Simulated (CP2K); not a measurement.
Propane has these distinct C atoms: C1 (bonded to C and 3 H) and C2 (bonded to 2 C and 2 H).

```xyz
11

C     1.1405    0.5165   -0.3225
C     0.1319   -0.6047   -0.0592
C    -1.2379   -0.0712    0.3669
H     2.1199    0.1221   -0.6277
H     0.7863    1.1861   -1.1204
H     1.2926    1.1296    0.5781
H     0.5240   -1.2788    0.7185
H     0.0219   -1.2217   -0.9650
H    -1.9547   -0.8831    0.5524
H    -1.1597    0.5243    1.2886
H    -1.6649    0.5809   -0.4098
```

Their partial C K spectra (CP2K XAS_TDP, all-electron GAPW, PBEh(45%), aug-cc-pVDZ, TDA, GW2X-corrected core level, no relativity) are given in random order, each times the number of alike atoms.

Gaussian full width 0.5 eV, oscillator strength per eV, alike atoms added, rows of zeros left out:

```csv
E (eV),curve 1,curve 2
289.50,0.006,0.004
289.75,0.019,0.015
290.00,0.018,0.015
290.25,0.036,0.020
290.50,0.111,0.034
290.75,0.096,0.021
291.00,0.024,0.007
291.25,0.013,0.002
291.50,0.030,0.006
291.75,0.036,0.015
292.00,0.026,0.014
292.25,0.017,0.006
292.50,0.021,0.015
292.75,0.064,0.061
293.00,0.126,0.077
293.25,0.086,0.049
293.50,0.031,0.030
293.75,0.029,0.008
294.00,0.053,0.004
294.25,0.052,0.008
294.50,0.037,0.018
294.75,0.048,0.029
295.00,0.061,0.022
295.25,0.031,0.032
295.50,0.008,0.035
295.75,0.003,0.011
296.00,0.003,0.001
296.25,0.009,0.000
296.50,0.010,0.001
296.75,0.011,0.003
297.00,0.012,0.007
297.25,0.009,0.012
297.50,0.003,0.015
297.75,0.001,0.023
```

Which curve belongs to which atom?

Curve 1: C1 (bonded to C and 3 H), leading line at 290.59 eV (f = 0.017 an atom), ionisation energy 291.80 eV, term value 1.21 eV. Curve 2: C2 (bonded to 2 C and 2 H), leading line at 289.86 eV (f = 0.009 an atom), ionisation energy 291.82 eV, term value 1.96 eV. The leading line of an atom is its first one with 35 % of the strongest within 2.5 eV of its lowest line over the strength cut. A line lies at the core ionisation energy, which rises as an atom loses charge to its neighbours or to a π system, less the term value, which is large for a low π* or σ* orbital with weight on that atom.

Run time: 19 s on 2 threads of Arm Neoverse V1, shared host (CP2K, core-level spectrum, PBEh(45%), all-electron, C3H8, 11 atoms, basis aug-cc-pVDZ).

[Banner, clock and machine lines of the logs are left out without a mark of their own.]

[Logs are printed without paths, hosts, clocks, repeated set-up lines and the standing remarks that a program may print on its own settings, such as how far it seeks lower states.]

[Hosts, paths, dates, database ids (printed as entryN), source tags and the programs' standing remarks are cut or masked in the printed files.]
